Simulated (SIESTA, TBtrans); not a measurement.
# 1 layer of Cu in Pd(100), on the host's in-plane sites: electron transport, first of a series, part 2 of 2

How does the conductance change along a series of junctions, the first being 1 layer of Cu in Pd(100), on the host's in-plane sites? The current runs along the third cell vector; the first and last atoms are layers of the leads.

SIESTA 5.4.2 and TBtrans 5.4.2; PBEsol, numerical atomic orbitals (DZP), PseudoDojo norm-conserving files converted to PSML; Green functions with half-infinite leads (the session's first sound run).

So far, conductance (G₀): step 4 (T(E) at 0 V, 14 atoms, case layers 1) 0.893; step 6 (2 layers of Cu in Pd(100), on the host's in-plane sites, case …) 0.588; step 8 (16 atoms, case layers 3) 0.575.

In doubt: a PseudoDojo file used here is known to give poor structures and forces (steps 4, 6, 8, 10, 11, 12, 13, 14), which bears on pressures, cells, forces and phonons.

### Step 10. T(E) at 0 V, 16 atoms, case layers 4

This step: PBEsol, numerical atomic orbitals (DZP), PseudoDojo norm-conserving files converted to PSML; Hamiltonian of the periodic cell between leads' self-energies (TBtrans 5.4.2).

Input file TBT.fdf:

```
TS.Voltage 0 eV
TBT.HS DEV.TSHS
%block TBT.k
  18 0 0 0.0
  0 18 0 0.0
  0 0 1 0.0
%endblock TBT.k
%block TBT.Contour.line
  from -1.02 eV to 1.02 eV
  delta 0.04 eV
  method mid-rule
%endblock TBT.Contour.line
TBT.T.Bulk true
TBT.DOS.Gf true
TBT.T.Eig 0
TBT.Elecs.Eta 0.0001 eV
%include DEV.fdf
```

Launch:

```bash
$ OMP_NUM_THREADS=1 mpirun -n 4 tbtrans TBT.fdf > s3.tbt0.out
```

Run time: 89 s. Hardware: 4 MPI ranks of Arm Neoverse V2, shared host; peak memory 0.21 GiB.

One spin. The transmission by energy, zero at the Fermi level:

```csv
energy (eV),transmission
-1.000,0.648
-0.960,0.633
-0.880,0.589
-0.840,0.588
-0.800,0.590
-0.760,0.696
-0.720,0.691
-0.680,0.652
-0.640,0.743
-0.560,0.804
-0.520,0.769
-0.480,0.796
-0.440,0.784
-0.400,0.787
-0.360,0.731
-0.280,0.748
-0.240,0.718
-0.200,0.729
-0.120,0.675
-0.080,0.604
-0.040,0.591
0.000,0.577
0.040,0.540
0.080,0.555
0.120,0.552
0.200,0.552
0.240,0.553
0.280,0.553
0.360,0.574
0.400,0.578
0.440,0.579
0.520,0.615
0.560,0.623
0.640,0.639
0.680,0.642
0.720,0.645
0.800,0.650
0.840,0.654
0.880,0.656
0.960,0.654
1.000,0.651
```

The conductance is 0.574 G0, 0.64 times that of the case layers 1. Per area that is a resistance of 0.00175 Ω µm², or 1.15 fΩ m² once the contact resistance of the lead's 1.681 channels (thermal mean) is taken off.

### Step 11. Self-consistent junction, 0 V, 18 atoms, case layers 5

This step: PBEsol, numerical atomic orbitals (DZP), PseudoDojo norm-conserving files converted to PSML; periodic run of the junction (SIESTA 5.4.2).

System of this step: 5 layers of Cu in Pd(100), on the host's in-plane sites. The cell holds 18 atoms: 13 Pd and 5 Cu. Its edges and angles: a = 2.786 Å, b = 2.786 Å, c = 33.377 Å, α = 90.0°, β = 90.0°, γ = 90.0°. Regions: left electrode layer, 4 atoms (4 Pd); scattering region, 10 atoms (5 Pd and 5 Cu); right electrode layer, 4 atoms (4 Pd). The structure's axis is c.

Changed here: layers 5.

Input file DEV.fdf:

```
SystemLabel DEV
NumberOfAtoms 18
NumberOfSpecies 2
%block ChemicalSpeciesLabel
  1 46 Pd
  2 29 Cu
%endblock ChemicalSpeciesLabel
LatticeConstant 1.0 Ang
%block LatticeVectors
  2.786001 0.000000 0.000000
  0.000000 2.786001 0.000000
  0.000000 0.000000 33.376972
%endblock LatticeVectors
AtomicCoordinatesFormat Ang
%block AtomicCoordinatesAndAtomicSpecies
  0.000000 0.000000 0.985000 1
  1.393000 1.393000 2.955000 1
  0.000000 0.000000 4.925000 1
  1.393000 1.393000 6.895000 1
  0.000000 0.000000 8.865000 1
  1.393000 1.393000 10.835000 1
  0.000000 0.000000 12.596697 2
  1.393000 1.393000 14.150091 2
  0.000000 0.000000 15.703486 2
  1.393000 1.393000 17.256880 2
  0.000000 0.000000 18.810274 2
  1.393000 1.393000 20.571972 1
  0.000000 0.000000 22.541972 1
  1.393000 1.393000 24.511972 1
  0.000000 0.000000 26.481972 1
  1.393000 1.393000 28.451972 1
  0.000000 0.000000 30.421972 1
  1.393000 1.393000 32.391972 1
%endblock AtomicCoordinatesAndAtomicSpecies
XC.Functional GGA
XC.Authors PBEsol
PAO.BasisSize DZP
PAO.EnergyShift 0.01 Ry
PAO.SplitNorm 0.15
Mesh.Cutoff 300 Ry
ElectronicTemperature 300 K
Spin non-polarized
MaxSCFIterations 200
SCF.MustConverge true
SCF.DM.Tolerance 0.0001
SCF.H.Tolerance 0.001 eV
SCF.Mixer.Method Pulay
SCF.Mixer.Weight 0.05
SCF.Mixer.History 10
WriteMullikenPop 1
%block kgrid.MonkhorstPack
  10 0 0 0.0
  0 10 0 0.0
  0 0 2 0.0
%endblock kgrid.MonkhorstPack
%block TS.Elecs
  Left
  Right
%endblock TS.Elecs
%block TS.Elec.Left
  HS ELEC.TSHS
  DM-init bulk
  chemical-potential Left
  semi-inf-direction -A3
  electrode-position 1
  bulk true
  Eta 0.0001 eV
  Out-of-core false
  tbt.Out-of-core false
%endblock TS.Elec.Left
%block TS.Elec.Right
  HS ELEC.TSHS
  DM-init bulk
  chemical-potential Right
  semi-inf-direction +A3
  electrode-position end -1
  bulk true
  Eta 0.0001 eV
  Out-of-core false
  tbt.Out-of-core false
%endblock TS.Elec.Right
%block TS.ChemPots
  Left
  Right
%endblock TS.ChemPots
%block TS.ChemPot.Left
  mu V/2
  contour.eq
    begin
      C-Left
      T-Left
    end
%endblock TS.ChemPot.Left
%block TS.Contour.C-Left
  part circle
  from -130.0 eV + V/2 to -10 kT + V/2
  points 40
  method g-legendre
%endblock TS.Contour.C-Left
%block TS.Contour.T-Left
  part tail
  from prev to inf
  points 10
  method g-fermi
%endblock TS.Contour.T-Left
%block TS.ChemPot.Right
  mu -V/2
  contour.eq
    begin
      C-Right
      T-Right
    end
%endblock TS.ChemPot.Right
%block TS.Contour.C-Right
  part circle
  from -130.0 eV - V/2 to -10 kT - V/2
  points 40
  method g-legendre
%endblock TS.Contour.C-Right
%block TS.Contour.T-Right
  part tail
  from prev to inf
  points 10
  method g-fermi
%endblock TS.Contour.T-Right
TS.Elecs.Neglect.Principal true
TS.Contours.Eq.Pole 2.5 eV
%block TS.Contours.nEq
  neq
%endblock TS.Contours.nEq
%block TS.Contour.nEq.neq
  part line
  from -|V|/2 - 5 kT to |V|/2 + 5 kT
  delta 0.02 eV
  method mid-rule
%endblock TS.Contour.nEq.neq
Diag.ParallelOverK true
SaveElectrostaticPotential true
DM.UseSaveDM true
SolutionMethod diagon
TS.HS.Save true
```

Launch:

```bash
$ OMP_NUM_THREADS=1 mpirun -n 4 siesta DEV.fdf > s4.scf0.out
```

The job ended after 4 min (4 MPI ranks; peak memory 1 GiB).

Counted from each run's Fermi level, the end layer's on-site energies lie 3.2e-4 eV from those of the bulk electrode, a small step on average.

### Step 12. T(E) at 0 V, 18 atoms, case layers 5

This step: PBEsol, numerical atomic orbitals (DZP), PseudoDojo norm-conserving files converted to PSML; Hamiltonian of the periodic cell between leads' self-energies (TBtrans 5.4.2).

TBT.fdf is that of step 10.

Launch:

```bash
$ OMP_NUM_THREADS=1 mpirun -n 4 tbtrans TBT.fdf > s4.tbt0.out
```

Run time: 91 s. Hardware: 4 MPI ranks; peak memory 0.23 GiB.

One spin. The transmission by energy, zero at the Fermi level:

```csv
energy (eV),transmission
-1.000,0.712
-0.920,0.599
-0.880,0.580
-0.840,0.624
-0.800,0.573
-0.720,0.645
-0.640,0.650
-0.600,0.701
-0.520,0.763
-0.480,0.813
-0.440,0.794
-0.360,0.752
-0.320,0.760
-0.280,0.776
-0.240,0.758
-0.160,0.713
-0.120,0.665
-0.040,0.597
0.000,0.566
0.040,0.552
0.120,0.550
0.160,0.549
0.240,0.550
0.320,0.551
0.360,0.567
0.440,0.576
0.520,0.609
0.600,0.636
0.640,0.644
0.720,0.649
0.800,0.652
0.840,0.653
0.880,0.648
0.920,0.644
1.000,0.640
```

The conductance is 0.576 G0, 0.65 times that of the case layers 1. Per area that is a resistance of 0.00174 Ω µm², or 1.14 fΩ m² once the contact resistance of the lead's 1.681 channels (thermal mean) is taken off.

### Step 13. Self-consistent junction, 0 V, 18 atoms, case layers 6

This step: PBEsol, numerical atomic orbitals (DZP), PseudoDojo norm-conserving files converted to PSML; periodic run of the junction (SIESTA 5.4.2).

System of this step: 6 layers of Cu in Pd(100), on the host's in-plane sites. The cell holds 18 atoms: 12 Pd and 6 Cu. Cell: a = 2.786 Å, b = 2.786 Å, c = 32.960 Å, α = 90.0°, β = 90.0°, γ = 90.0°. Regions: left electrode layer, 4 atoms (4 Pd); scattering region, 10 atoms (4 Pd and 6 Cu); right electrode layer, 4 atoms (4 Pd). The structure's axis is c.

Changed here: layers 6.

DEV.fdf, as its differences from that of step 11:

```diff
@@ -11,3 +11,3 @@
   0.000000 2.786001 0.000000
-  0.000000 0.000000 33.376972
+  0.000000 0.000000 32.960366
 %endblock LatticeVectors
@@ -26,9 +26,9 @@
   0.000000 0.000000 18.810274 2
-  1.393000 1.393000 20.571972 1
-  0.000000 0.000000 22.541972 1
-  1.393000 1.393000 24.511972 1
-  0.000000 0.000000 26.481972 1
-  1.393000 1.393000 28.451972 1
-  0.000000 0.000000 30.421972 1
-  1.393000 1.393000 32.391972 1
+  1.393000 1.393000 20.363669 2
+  0.000000 0.000000 22.125366 1
+  1.393000 1.393000 24.095366 1
+  0.000000 0.000000 26.065366 1
+  1.393000 1.393000 28.035366 1
+  0.000000 0.000000 30.005366 1
+  1.393000 1.393000 31.975366 1
 %endblock AtomicCoordinatesAndAtomicSpecies
```

Launch:

```bash
$ OMP_NUM_THREADS=1 mpirun -n 4 siesta DEV.fdf > s5.scf0.out
```

The job ended after 5.2 min (4 MPI ranks; peak memory 1 GiB).

Counted from each run's Fermi level, the end layer's on-site energies lie 0.0011 eV from those of the bulk electrode, a small step on average.

### Step 14. T(E) at 0 V, 18 atoms, case layers 6

This step: PBEsol, numerical atomic orbitals (DZP), PseudoDojo norm-conserving files converted to PSML; Hamiltonian of the periodic cell between leads' self-energies (TBtrans 5.4.2).

TBT.fdf is that of step 12.

Launch:

```bash
$ OMP_NUM_THREADS=1 mpirun -n 4 tbtrans TBT.fdf > s5.tbt0.out
```

It took 92 s on 4 MPI ranks; peak memory 0.24 GiB.

One spin. The transmission by energy, zero at the Fermi level:

```csv
energy (eV),transmission
-1.000,0.635
-0.920,0.554
-0.800,0.574
-0.720,0.604
-0.600,0.718
-0.520,0.797
-0.480,0.807
-0.440,0.756
-0.320,0.734
-0.280,0.760
-0.240,0.756
-0.160,0.710
-0.040,0.598
0.000,0.564
0.040,0.548
0.160,0.555
0.240,0.555
0.320,0.555
0.440,0.579
0.520,0.610
0.600,0.629
0.720,0.641
0.800,0.655
0.840,0.661
0.920,0.656
1.000,0.659
```

The conductance is 0.576 G0, 0.64 times that of the case layers 1. Per area that is a resistance of 0.00174 Ω µm², or 1.14 fΩ m² once the contact resistance of the lead's 1.681 channels (thermal mean) is taken off.

### Step 15. Side by side

Results by setting:

```csv
case,conductance (G₀)
layers 1,0.8928
layers 2,0.5883
layers 3,0.5747
layers 4,0.5740
layers 5,0.5762
layers 6,0.5755
```

The runs together. The transmission by energy, zero at the Fermi level:

```csv
energy (eV),layers 1,layers 2,layers 3,layers 4,layers 5,layers 6
-1.000,1.50,1.15,0.854,0.648,0.712,0.635
-0.920,1.47,1.06,0.805,0.598,0.599,0.554
-0.800,1.51,0.984,0.728,0.590,0.573,0.574
-0.720,1.57,0.964,0.793,0.691,0.645,0.604
-0.600,1.63,0.978,0.819,0.772,0.701,0.718
-0.560,1.60,0.997,0.829,0.804,0.758,0.746
-0.520,1.58,0.975,0.829,0.769,0.763,0.797
-0.480,1.59,0.971,0.886,0.796,0.813,0.807
-0.400,1.52,0.900,0.815,0.787,0.771,0.739
-0.320,1.50,0.874,0.864,0.749,0.760,0.734
-0.200,1.42,0.771,0.775,0.729,0.722,0.713
-0.120,1.29,0.688,0.670,0.675,0.665,0.686
0.000,0.875,0.581,0.560,0.577,0.566,0.564
0.120,0.660,0.560,0.559,0.552,0.550,0.555
0.200,0.603,0.553,0.557,0.552,0.550,0.555
0.320,0.553,0.549,0.556,0.553,0.551,0.555
0.400,0.578,0.574,0.580,0.578,0.575,0.579
0.480,0.579,0.575,0.580,0.580,0.577,0.579
0.600,0.632,0.635,0.649,0.632,0.636,0.629
0.720,0.652,0.648,0.654,0.645,0.649,0.641
0.800,0.660,0.653,0.671,0.650,0.652,0.655
0.880,0.670,0.661,0.677,0.656,0.648,0.641
1.000,0.704,0.679,0.688,0.651,0.640,0.659
```

### Step 16. The series

This step: conductance over a series of junctions (SIESTA post-processed).

The members are gathered to read the trend.

Conductance against layers:

```csv
layers,"conductance (G0 = 2e²/h, a cell)"
1.00,0.893
2.00,0.588
3.00,0.575
4.00,0.574
5.00,0.576
6.00,0.576
```

### Step 17. Results

```yaml
conductance_layers_1: 0.893 G₀
conductance_layers_6: 0.576 G₀
```

**Reading.** The conductance goes from 0.893 to 0.576 G0 as the number of layers goes from 1 to 6, not monotonically: its largest value, 0.893 G0, lies at 1 and its least, 0.574 G0, at 4. In the case layers 1 the junction passes 53 % of what the lead's channels allow. The geometry stands as built, unrelaxed. In the case layers 6 T(E) doesn't run one way near the Fermi level; it lies from 0.55 to 0.64 within 0.08 eV. The transverse mesh and the energy step were not refined, so the conductance is not shown to be converged. The film keeps the host's in-plane lattice and layer stacking, a strained phase that need not be stable. Of the session's 19 records, 5 are not shown: repeated electrode runs and relaxations, cycles of the same form as earlier ones, some side tests of settings, or summaries that rest on unsound runs.

[Logs are printed without paths, hosts, clocks, repeated set-up lines and the standing remarks that a program may print on its own settings, such as how far it seeks lower states.]

[Hosts, paths, dates, database ids (printed as entryN), source tags and the programs' standing remarks are cut or masked in the printed files.]
